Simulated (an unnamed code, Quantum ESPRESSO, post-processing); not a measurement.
# Charging Fe(110), 5 layers, part 5 of 7

Aim: potential against charge for Fe(110), 5 layers facing a metal electrode, and the capacitance that follows.

Quantum ESPRESSO 7.5; plane-wave DFT, LDA, GBRV ultrasoft pseudopotentials; geometry by the unnamed code with PAW datasets.

So far. Step 6 (SCF with pw.x: charge 0.0087 e): The electrode's potential over the Fermi level goes from 5.044 to 6.203 eV, the far face's from 5.071 to 5.064 eV. Step 7 (Self-consistent run: charge 0.0175 e): The electrode's potential over the Fermi level goes from 6.203 to 7.393 eV, the far face's from 5.064 to 5.049 eV.

### 8. Self-consistent run: charge 0.0349 e

Input file q5.in:

```
&control
  prefix = 'q5'
  outdir = './out'
  pseudo_dir = './pseudo'
  calculation = 'scf'
  tprnfor = .true.
/
&system
  ibrav = 0
  nat = 5
  ntyp = 1
  ecutwfc = 40
  ecutrho = 200
  occupations = 'smearing'
  smearing = 'mv'
  degauss = 0.02
  assume_isolated = 'esm'
  esm_bc = 'bc3'
  tot_charge = 0.0349
  nspin = 2
  starting_magnetization(1) = 0.42
/
&electrons
  conv_thr = 1e-08
  mixing_beta = 0.4
  electron_maxstep = 120
  mixing_mode = 'local-TF'
  startingpot = 'file'
/
ATOMIC_SPECIES
  Fe  55.8450  fe_lda_v1.5.uspp.F.UPF
CELL_PARAMETERS angstrom
  2.02939646200000 -1.43500000000000 0.00000000000000
  2.02939646200000 1.43500000000000 0.00000000000000
  0.00000000000000 0.00000000000000 23.11758584800000
ATOMIC_POSITIONS crystal
  Fe  0.000000000000 0.000000000000 -0.108563191484
  Fe  0.500000000000 0.500000000000 -0.020777361384
  Fe  0.000000000000 0.000000000000 0.067008468616
  Fe  0.500000000000 0.500000000000 0.153099458270
  Fe  0.000000000000 0.000000000000 0.238334527459
K_POINTS automatic
  12 12 1 0 0 0
```

Started as:

```sh
cp -r out/q4.save out/q5.save
OMP_NUM_THREADS=1 mpirun -n 8 pw.x -nk 8 -in q5.in > q5.out
```

The program printed:

```text
[banner, memory and clock lines left out]
Program PWSCF v.7.5 starts
[...]
Message from routine setup:
[...]
number of electrons       =        79.97
     number of Kohn-Sham states=           48
     kinetic-energy cutoff     =      40.0000  Ry
     charge density cutoff     =     200.0000  Ry
[...]
number of k points=    43  Marzari-Vanderbilt smearing, width (Ry)=  0.0200
[...]
Dense  grid:    43533 G-vectors     FFT dimensions: (  24,  24, 200)
[...]
The initial density is read from file :
[...]
negative rho (up, down):  4.675E-04 7.067E-04
     Starting wfcs are   65 randomized atomic wfcs
[...]
negative rho (up, down):  9.485E-04 9.028E-04
[...]
estimated scf accuracy    <      23.65567269 Ry
     total magnetization       =    11.26 Bohr mag/cell
     absolute magnetization    =    11.68 Bohr mag/cell
[...]
negative rho (up, down):  8.062E-04 7.937E-04
[...]
estimated scf accuracy    <      18.97588301 Ry
     total magnetization       =     9.45 Bohr mag/cell
     absolute magnetization    =    10.09 Bohr mag/cell
[...]
negative rho (up, down):  1.000E-03 9.702E-04
[...]
estimated scf accuracy    <       0.89043899 Ry
     total magnetization       =    11.29 Bohr mag/cell
     absolute magnetization    =    11.65 Bohr mag/cell
[...]
negative rho (up, down):  1.168E-03 1.180E-03
[...]
estimated scf accuracy    <       0.51641251 Ry
     total magnetization       =    11.57 Bohr mag/cell
     absolute magnetization    =    11.91 Bohr mag/cell
[...]
negative rho (up, down):  7.915E-04 8.983E-04
[...]
estimated scf accuracy    <       0.05350311 Ry
     total magnetization       =    11.69 Bohr mag/cell
     absolute magnetization    =    12.05 Bohr mag/cell
[...]
negative rho (up, down):  5.218E-04 6.574E-04
[...]
estimated scf accuracy    <       0.30461564 Ry
     total magnetization       =    11.92 Bohr mag/cell
     absolute magnetization    =    12.25 Bohr mag/cell
[...]
negative rho (up, down):  1.903E-04 3.350E-04
[...]
estimated scf accuracy    <       0.12183397 Ry
     total magnetization       =    11.93 Bohr mag/cell
     absolute magnetization    =    12.25 Bohr mag/cell
[...]
negative rho (up, down):  6.604E-05 1.708E-04
[...]
estimated scf accuracy    <       0.00652562 Ry
     total magnetization       =    12.01 Bohr mag/cell
     absolute magnetization    =    12.32 Bohr mag/cell
[...]
negative rho (up, down):  5.198E-05 1.459E-04
[...]
estimated scf accuracy    <       0.00517452 Ry
     total magnetization       =    12.08 Bohr mag/cell
     absolute magnetization    =    12.39 Bohr mag/cell
[...]
negative rho (up, down):  3.190E-05 1.116E-04
[...]
estimated scf accuracy    <       0.00765904 Ry
     total magnetization       =    12.05 Bohr mag/cell
     absolute magnetization    =    12.36 Bohr mag/cell
[...]
negative rho (up, down):  2.987E-05 1.151E-04
[...]
estimated scf accuracy    <       0.00096752 Ry
     total magnetization       =    12.10 Bohr mag/cell
     absolute magnetization    =    12.41 Bohr mag/cell
[...]
negative rho (up, down):  3.664E-05 1.310E-04
[...]
estimated scf accuracy    <       0.00252069 Ry
     total magnetization       =    12.11 Bohr mag/cell
     absolute magnetization    =    12.43 Bohr mag/cell
[...]
negative rho (up, down):  5.854E-05 1.822E-04
[...]
estimated scf accuracy    <       0.00050702 Ry
     total magnetization       =    12.09 Bohr mag/cell
     absolute magnetization    =    12.41 Bohr mag/cell
[...]
negative rho (up, down):  7.060E-05 2.089E-04
[...]
estimated scf accuracy    <       0.00040810 Ry
     total magnetization       =    12.10 Bohr mag/cell
     absolute magnetization    =    12.42 Bohr mag/cell
[...]
negative rho (up, down):  6.942E-05 2.069E-04
[...]
estimated scf accuracy    <       0.00082302 Ry
     total magnetization       =    12.09 Bohr mag/cell
     absolute magnetization    =    12.42 Bohr mag/cell
[...]
negative rho (up, down):  1.517E-04 3.420E-04
[...]
estimated scf accuracy    <       0.00053092 Ry
     total magnetization       =    12.09 Bohr mag/cell
     absolute magnetization    =    12.42 Bohr mag/cell
[...]
negative rho (up, down):  2.009E-04 4.107E-04
[...]
estimated scf accuracy    <       0.00121079 Ry
     total magnetization       =    12.09 Bohr mag/cell
     absolute magnetization    =    12.42 Bohr mag/cell
[...]
negative rho (up, down):  4.024E-04 6.480E-04
[...]
estimated scf accuracy    <       0.00047400 Ry
     total magnetization       =    12.08 Bohr mag/cell
     absolute magnetization    =    12.42 Bohr mag/cell
[...]
negative rho (up, down):  4.360E-04 6.847E-04
[...]
estimated scf accuracy    <       0.00016538 Ry
     total magnetization       =    12.09 Bohr mag/cell
     absolute magnetization    =    12.42 Bohr mag/cell
[...]
negative rho (up, down):  3.866E-04 6.346E-04
[...]
estimated scf accuracy    <       0.00002040 Ry
     total magnetization       =    12.09 Bohr mag/cell
     absolute magnetization    =    12.42 Bohr mag/cell
[...]
negative rho (up, down):  3.959E-04 6.444E-04
[...]
estimated scf accuracy    <       0.00003123 Ry
     total magnetization       =    12.09 Bohr mag/cell
     absolute magnetization    =    12.43 Bohr mag/cell
[...]
negative rho (up, down):  4.236E-04 6.732E-04
[...]
estimated scf accuracy    <       0.00003835 Ry
     total magnetization       =    12.09 Bohr mag/cell
     absolute magnetization    =    12.42 Bohr mag/cell
[...]
negative rho (up, down):  3.947E-04 6.439E-04
[...]
estimated scf accuracy    <       0.00011746 Ry
     total magnetization       =    12.09 Bohr mag/cell
     absolute magnetization    =    12.43 Bohr mag/cell
[...]
negative rho (up, down):  3.769E-04 6.246E-04
[...]
estimated scf accuracy    <       0.00001397 Ry
     total magnetization       =    12.09 Bohr mag/cell
     absolute magnetization    =    12.43 Bohr mag/cell
[...]
negative rho (up, down):  3.561E-04 6.021E-04
[...]
estimated scf accuracy    <       0.00001263 Ry
     total magnetization       =    12.09 Bohr mag/cell
     absolute magnetization    =    12.43 Bohr mag/cell
[...]
negative rho (up, down):  4.052E-04 6.546E-04
[...]
estimated scf accuracy    <       0.00001962 Ry
     total magnetization       =    12.09 Bohr mag/cell
     absolute magnetization    =    12.43 Bohr mag/cell
[...]
negative rho (up, down):  4.434E-04 6.945E-04
[...]
estimated scf accuracy    <       0.00004141 Ry
     total magnetization       =    12.09 Bohr mag/cell
     absolute magnetization    =    12.43 Bohr mag/cell
[...]
negative rho (up, down):  4.374E-04 6.894E-04
[...]
estimated scf accuracy    <       0.00002402 Ry
     total magnetization       =    12.10 Bohr mag/cell
     absolute magnetization    =    12.43 Bohr mag/cell
[...]
negative rho (up, down):  4.672E-04 7.200E-04
[...]
estimated scf accuracy    <       0.00000145 Ry
     total magnetization       =    12.10 Bohr mag/cell
     absolute magnetization    =    12.43 Bohr mag/cell
[...]
negative rho (up, down):  4.692E-04 7.220E-04
[...]
estimated scf accuracy    <       0.00001858 Ry
     total magnetization       =    12.10 Bohr mag/cell
     absolute magnetization    =    12.43 Bohr mag/cell
[...]
negative rho (up, down):  4.647E-04 7.174E-04
[...]
estimated scf accuracy    <       0.00000254 Ry
     total magnetization       =    12.10 Bohr mag/cell
     absolute magnetization    =    12.43 Bohr mag/cell
[...]
negative rho (up, down):  4.773E-04 7.297E-04
[...]
estimated scf accuracy    <       0.00000225 Ry
     total magnetization       =    12.10 Bohr mag/cell
     absolute magnetization    =    12.43 Bohr mag/cell
[...]
negative rho (up, down):  4.728E-04 7.253E-04
[...]
estimated scf accuracy    <       0.00000063 Ry
     total magnetization       =    12.10 Bohr mag/cell
     absolute magnetization    =    12.43 Bohr mag/cell
[...]
negative rho (up, down):  4.768E-04 7.293E-04
[...]
estimated scf accuracy    <       0.00000020 Ry
     total magnetization       =    12.10 Bohr mag/cell
     absolute magnetization    =    12.43 Bohr mag/cell
[...]
negative rho (up, down):  4.803E-04 7.328E-04
[...]
estimated scf accuracy    <       0.00000007 Ry
     total magnetization       =    12.10 Bohr mag/cell
     absolute magnetization    =    12.43 Bohr mag/cell
[...]
negative rho (up, down):  4.805E-04 7.330E-04
[...]
estimated scf accuracy    <       0.00000004 Ry
     total magnetization       =    12.10 Bohr mag/cell
     absolute magnetization    =    12.43 Bohr mag/cell
[...]
negative rho (up, down):  4.819E-04 7.345E-04
[...]
estimated scf accuracy    <       0.00000003 Ry
     total magnetization       =    12.10 Bohr mag/cell
     absolute magnetization    =    12.43 Bohr mag/cell
[...]
negative rho (up, down):  4.821E-04 7.346E-04
[...]
estimated scf accuracy    <       0.00000015 Ry
     total magnetization       =    12.10 Bohr mag/cell
     absolute magnetization    =    12.43 Bohr mag/cell
[...]
negative rho (up, down):  4.808E-04 7.333E-04
[...]
estimated scf accuracy    <       0.00000020 Ry
     total magnetization       =    12.10 Bohr mag/cell
     absolute magnetization    =    12.43 Bohr mag/cell
[...]
negative rho (up, down):  4.799E-04 7.325E-04
[...]
estimated scf accuracy    <       0.00000002 Ry
     total magnetization       =    12.10 Bohr mag/cell
     absolute magnetization    =    12.43 Bohr mag/cell
[...]
negative rho (up, down):  4.804E-04 7.329E-04
[...]
the Fermi energy is    -9.7866 ev
!    total energy              =   -1251.32475788 Ry
     estimated scf accuracy    <          1.8E-09 Ry
     smearing contrib. (-TS)   =       0.00505898 Ry
     internal energy E=F+TS    =   -1251.32981686 Ry
[...]
one-electron contribution = -123170.56678208 Ry
     hartree contribution      =   61551.35284687 Ry
     xc contribution           =    -143.92582477 Ry
     ewald contribution        =   60511.80994312 Ry
     total magnetization       =    12.10 Bohr mag/cell
     absolute magnetization    =    12.43 Bohr mag/cell
     convergence has been achieved in  41 iterations
     negative rho (up, down):  4.804E-04 7.329E-04
[...]
Total force =     0.043077     Total SCF correction =     0.000569
[...]
```

Read from the output:

- Fermi energy: -9.787 eV
- magnetization: 12.1 μB
- absolute magnetization: 12.43 μB
- site moments: 2.592, 2.356, 2.234, 2.284, 2.563 μB
- vacuum line at the lower end of the cell, over the Fermi level: 5.055 eV
- slope of the potential above: 1.083 eV/Å
- vacuum line at the upper end of the cell, over the Fermi level: 9.786 eV

The electrode's potential over the Fermi level goes from 7.393 to 9.786 eV, the far face's from 5.049 to 5.055 eV.

Gauss's law asks for a slope of 180.95 q/A = 1.084 eV/Å in the gap; the run gives 1.083.

Each curve counts from the Fermi level of its own run.

The potential energy (potential at -0.0175 e) oscillates, so the rows of the table below give means over windows of 2.02 Å about each position, cut where the curve ends. Its maxima inside the range that stand out by 2 % of the span (Å: eV): -1.5: -0.421, 0.6: -0.397, 2.5: -0.688, 4.5: -0.941, 7.7: 4.59. Its minima: -2.5: -24.1, -0.5: -24.1, 1.5: -23.9, 3.6: -24.0, 5.5: -24.0.

The runs together. Table of potential energy by z; means over each step:

```tsv
z (Å)	potential at -0.0175 e (eV)	potential at -0.0087 e (eV)	potential at 0 e (eV)	potential at 0.0087 e (eV)	potential at 0.0175 e (eV)	potential at 0.0349 e (eV)
-10.55	5.07	5.07	5.07	5.06	5.05	5.05
-8.53	5.07	5.07	5.07	5.06	5.05	5.05
-6.51	5.06	5.06	5.07	5.06	5.04	5.05
-4.49	4.22	4.22	4.22	4.22	4.20	4.21
-2.47	-10.7	-10.7	-10.7	-10.7	-10.7	-10.7
-0.45	-10.7	-10.7	-10.7	-10.7	-10.7	-10.7
1.57	-10.7	-10.7	-10.7	-10.7	-10.7	-10.7
3.59	-10.9	-10.9	-10.9	-10.9	-10.9	-10.9
5.61	-10.6	-10.6	-10.6	-10.6	-10.6	-10.6
7.63	4.18	4.31	4.44	4.59	4.75	5.09
9.65	3.80	4.41	5.04	5.68	6.35	7.72
```

### 9. Potential against charge, and the capacitance

Read from the output:

* mean capacitance (straight-line fit): 2.054 μF/cm²
* effective gap ε₀/C: 4.310 Å

The electrode's potential less the Fermi level by charge of the slab:

```tsv
charge of the slab (1e13 e/cm²)	electrode's potential less the Fermi level (eV)
-3.00	2.77
-1.49	3.90
0.00	5.04
1.49	6.20
3.00	7.39
5.99	9.79
```

Differential capacitance against charge of the slab:

```tsv
charge of the slab (1e13 e/cm²)	differential capacitance (μF/cm²)
-2.25	2.14
-0.75	2.10
0.75	2.07
2.25	2.03
4.50	2.00
```

### 10. Self-consistent run: constant Fermi level -5.0 eV

GC-SCF turns the question round: the Fermi level is set (gcscf_mu, against the electrode) and the charge is found.

mu0.in, as its differences from the input of step 8:

```diff
@@ -1,3 +1,3 @@
 &control
-  prefix = 'q5'
+  prefix = 'mu0'
   outdir = './out'
@@ -18,12 +18,16 @@
   esm_bc = 'bc3'
-  tot_charge = 0.0349
+  lgcscf = .true.
+  gcscf_mu = -5.0
   nspin = 2
   starting_magnetization(1) = 0.42
+  gcscf_conv_thr = 0.001
 /
 &electrons
-  conv_thr = 1e-08
-  mixing_beta = 0.4
-  electron_maxstep = 120
-  mixing_mode = 'local-TF'
-  startingpot = 'file'
+  conv_thr = 1e-09
+  mixing_beta = 0.2
+  electron_maxstep = 160
+  mixing_mode = 'TF'
+  diagonalization = 'rmm-davidson'
+  diago_rmm_conv = .false.
+  diago_full_acc = .true.
 /
```

Started as:

```sh
OMP_NUM_THREADS=1 mpirun -n 8 pw.x -nk 8 -in mu0.in > mu0.out
```

The program printed:

```text
[banner, memory and clock lines left out]
Program PWSCF v.7.5 starts

          URL

     Message from routine iosys:
     eigenvalues have to be converged: diago_rmm_conv=.TRUE.
     Message from routine setup:
     using ibrav=0 with symmetry is DISCOURAGED, use correct ibrav instead

     G-vector sticks info

     bravais-lattice index     =            0
     lattice parameter (alat)  =       4.6969  a.u.
     unit-cell volume          =     908.6317 (a.u.)^3
     number of atoms/cell      =            5
     number of atomic types    =            1
     number of electrons       =        80.00
     number of Kohn-Sham states=           48
     kinetic-energy cutoff     =      40.0000  Ry
     charge density cutoff     =     200.0000  Ry
     scf convergence threshold =      1.0E-09
     mixing beta               =       0.2000
     number of iterations used =            8  TF        mixing
     Exchange-correlation=  SLA  PZ   NOGX NOGC
                           (   1   1   0   0   0   0   0)

     Effective Screening Medium Method
     Boundary Conditions: Vacuum-Slab-Metal
     total charge in unit cell        =   0.0000
     grid points for fit at edges     =        4

     >>>>> Grand-Canonical SCF is activated <<<<<
     Initial Total Charge  =     0.000000 e
     Target Fermi Energy   =    -5.000000 eV
     Thr. of Fermi Energy  =     0.001000 eV
     Wave-shift of Kerker  =     0.400000 bohr^-1
     Wave-shift of Hartree =     1.500000 bohr^-1
     Mixing Rate of Fermi  =     0.050000

     celldm(1)=   4.696901  celldm(2)=   0.000000  celldm(3)=   0.000000
     celldm(4)=   0.000000  celldm(5)=   0.000000  celldm(6)=   0.000000

     crystal axes: (cart. coord. in units of alat)
               a(1) = (   0.816497  -0.577350   0.000000 )
               a(2) = (   0.816497   0.577350   0.000000 )
               a(3) = (   0.000000   0.000000   9.301007 )

     reciprocal axes: (cart. coord. in units 2 pi/alat)
               b(1) = (  0.612372 -0.866025  0.000000 )
               b(2) = (  0.612372  0.866025 -0.000000 )
               b(3) = ( -0.000000  0.000000  0.107515 )

     PseudoPot. # 1 for Fe read from file:
     ./pseudo/fe_lda_v1.5.uspp.F.UPF
     Pseudo is Ultrasoft + core correction, Zval = 16.0
     Generated by new atomic code, or converted to UPF format
     Using radial grid of  861 points,  6 beta functions with:
                l(1) =   0
                l(2) =   0
                l(3) =   1
                l(4) =   1
                l(5) =   2
                l(6) =   2
     Q(r) pseudized with  8 coefficients,  rinner =    1.000   1.000   1.000
                                                       1.000   1.000

     atomic species   valence    mass     pseudopotential
[...]
k(   27) = (   0.0000000  -0.2886751   0.0000000), wk =   0.0138889
        k(   28) = (   0.3061862   0.0000000   0.0000000), wk =   0.0138889
        k(   29) = (   0.3572173   0.0721688   0.0000000), wk =   0.0277778
        k(   30) = (   0.4082483   0.1443376   0.0000000), wk =   0.0277778
        k(   31) = (  -0.1530931  -0.6495191   0.0000000), wk =   0.0277778
        k(   32) = (  -0.1020621  -0.5773503   0.0000000), wk =   0.0277778
        k(   33) = (  -0.0510310  -0.5051815   0.0000000), wk =   0.0277778
        k(   34) = (   0.0000000  -0.4330127   0.0000000), wk =   0.0138889
        k(   35) = (   0.4082483  -0.0000000   0.0000000), wk =   0.0138889
        k(   36) = (   0.4592793   0.0721688   0.0000000), wk =   0.0277778
        k(   37) = (  -0.1020621  -0.7216878   0.0000000), wk =   0.0277778
        k(   38) = (  -0.0510310  -0.6495191   0.0000000), wk =   0.0277778
        k(   39) = (  -0.0000000  -0.5773503   0.0000000), wk =   0.0138889
        k(   40) = (   0.5103104   0.0000000   0.0000000), wk =   0.0138889
        k(   41) = (  -0.0510310  -0.7938566   0.0000000), wk =   0.0277778
        k(   42) = (   0.0000000  -0.7216878   0.0000000), wk =   0.0138889
        k(   43) = (  -0.6123724   0.0000000   0.0000000), wk =   0.0069444

     Dense  grid:    43533 G-vectors     FFT dimensions: (  24,  24, 200)

     Smooth grid:    31095 G-vectors     FFT dimensions: (  20,  20, 180)

     Check: negative core charge=   -0.000040
     Generating pointlists ...
     new r_m :   0.4045 (alat units)  1.9001 (a.u.) for type    1

     Initial potential from superposition of free atoms

     starting charge      75.0000, renormalised to      80.0000

     negative rho (up, down):  2.485E-04 1.015E-04
     Starting wfcs are   65 randomized atomic wfcs

     Self-consistent Calculation

     iteration #  1     ecut=    40.00 Ry     beta= 0.20
     Davidson diagonalization with overlap
     ethr =  1.00E-05,  avg # of iterations = 72.2

     negative rho (up, down):  1.163E-02 0.000E+00

     total energy              =   -1250.51358982 Ry
     estimated scf accuracy    <       9.89597850 Ry

     total charge of GC-SCF    =       0.01445103 e
     the Fermi energy          =      -0.04039300 eV
                        (error :       4.95960700 eV)

     total magnetization       =    15.27 Bohr mag/cell
     absolute magnetization    =    15.73 Bohr mag/cell

     iteration #  2     ecut=    40.00 Ry     beta= 0.20
     Davidson diagonalization with overlap
     ethr =  1.00E-05,  avg # of iterations = 51.7

     negative rho (up, down):  1.089E-02 1.301E-06

     total energy              =   -1249.60455623 Ry
     estimated scf accuracy    <       3.22916883 Ry

     total charge of GC-SCF    =       0.01086641 e
     the Fermi energy          =      -5.88428367 eV
                        (error :       0.88428367 eV)

     total magnetization       =    14.94 Bohr mag/cell
     absolute magnetization    =    15.46 Bohr mag/cell

     iteration #  3     ecut=    40.00 Ry     beta= 0.20
     RMM-DIIS diagonalization
     c_bands:  7 eigenvalues not converged
[MPI's abort notice left out]

"abort". This may have caused other processes in the application to be
terminated by signals sent by prterun (as reported here).
```

The run ended with an error.

(Part 5 of 7 ends here.)

[Logs are printed without paths, hosts, clocks, repeated set-up lines and the standing remarks that a program may print on its own settings, such as how far it seeks lower states.]

[Hosts, paths, dates, database ids (printed as entryN), source tags and the programs' standing remarks are cut or masked in the printed files.]

[Maps of the electrostatic potential energy from the unnamed code leave out the sawtooth potential of an applied field or a dipole correction, so their vacuum need not be flat; planar profiles and work functions include it.]
